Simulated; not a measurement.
# CO along the axis, between Pt atomic chains: conductance at 300 K against displacement, fitted and tested on a withheld row

System: CO along the axis, between Pt atomic chains, 12 Pt, 1 C and 1 O in the cell. Cell as run: a = 7.000, b = 7.000, c = 31.366 Å, angles 90.0, 90.0, 90.0°, 14 atoms. From the study “Pulling apart: CO along the axis, between Pt atomic chains”.

Method: DFT PBE, plane waves, PAW; transmission of a junction between electrodes. Settings shared by all rows: molecule CO along, cutoff 340 eV, 1×1×3 k-mesh, Fermi-Dirac occupations, smearing width 0.05 eV, electrode Pt atomic chain. The program's warnings: cutoff below recommended and xc potential rough in thin density. Only 6 atoms are free, and every relaxation keeps 8 symmetry operations or more, which bars some slips and sideways moves. On the relaxations' thin mesh such forces are good to some tenths of a nN. Each step is relaxed from the one before without thermal motion; a real trace also samples thermal rearrangements. The free region is short: held atoms still bear up to 0.7 eV/Å after a relaxation. Spin-orbit coupling is left out, which matters for the bands of heavy atoms. A junction with open d shells ran without spin, after the few moments seeded in its relaxation died away; moments on all d atoms were not tried. The cutoff lies under the value recommended for these files.

Computed values, one withheld (times on 8 threads of Arm Neoverse V2, shared host):

```
displacement (Å)  conductance at 300 K (G₀)  time
               0                     0.5551  10 s
             0.3                     0.2933  11 s
             0.6                     0.1198  10 s
             0.9                    0.05006  11 s
             1.2                          ?  10 s
             1.6                    0.00784  11 s
             2.1                   0.002275  12 s
```

Q: Fit the rows given and predict the conductance at 300 K at displacement = 1.2 Å.

**Law.** In the tunnelling regime the conductance decays exponentially with distance, G = G₁ exp(−β d), a straight line of ln G. In symbols, ln G = c0 + c1 d, with conductance at 300 K in G₀.

**Fit.** Least squares on 6 rows: the means are 0.916667 for d and -2.97765 for ln G; the sums about the means are Sxx = 3.18833 and Sxy = -8.49688. So c1 = Sxy/Sxx = -2.66499 and c0 = -2.97765 − c1 × 0.916667 = -0.534743.

```
displacement (Å)     ln G  computed       fit  computed − fit
               0  -0.5886    0.5551    0.5858          -0.031
             0.3  -1.2266    0.2933    0.2634            0.03
             0.6  -2.1219    0.1198    0.1184          0.0014
             0.9  -2.9945   0.05006   0.05322         -0.0032
             1.6  -4.8485   0.00784   0.00824         -4.0e-4
             2.1  -6.0858  0.002275  0.002174          1.0e-4
```

The slope gives β = 2.66 Å⁻¹, a factor of 10 for each 0.864 Å.

**Prediction.** At displacement = 1.2 Å, the fit gives ln G = -3.7327, so the law predicts 0.02393 G₀. The computed value is 0.02294 G₀, 9.9e-4 below the prediction (4.1 % of it). The row lies between fitted rows, so this is an interpolation.

[Logs are printed without paths, hosts, clocks, repeated set-up lines and the standing remarks that a program may print on its own settings, such as how far it seeks lower states.]

[Hosts, paths, dates, database ids (printed as entryN), source tags and the programs' standing remarks are cut or masked in the printed files.]
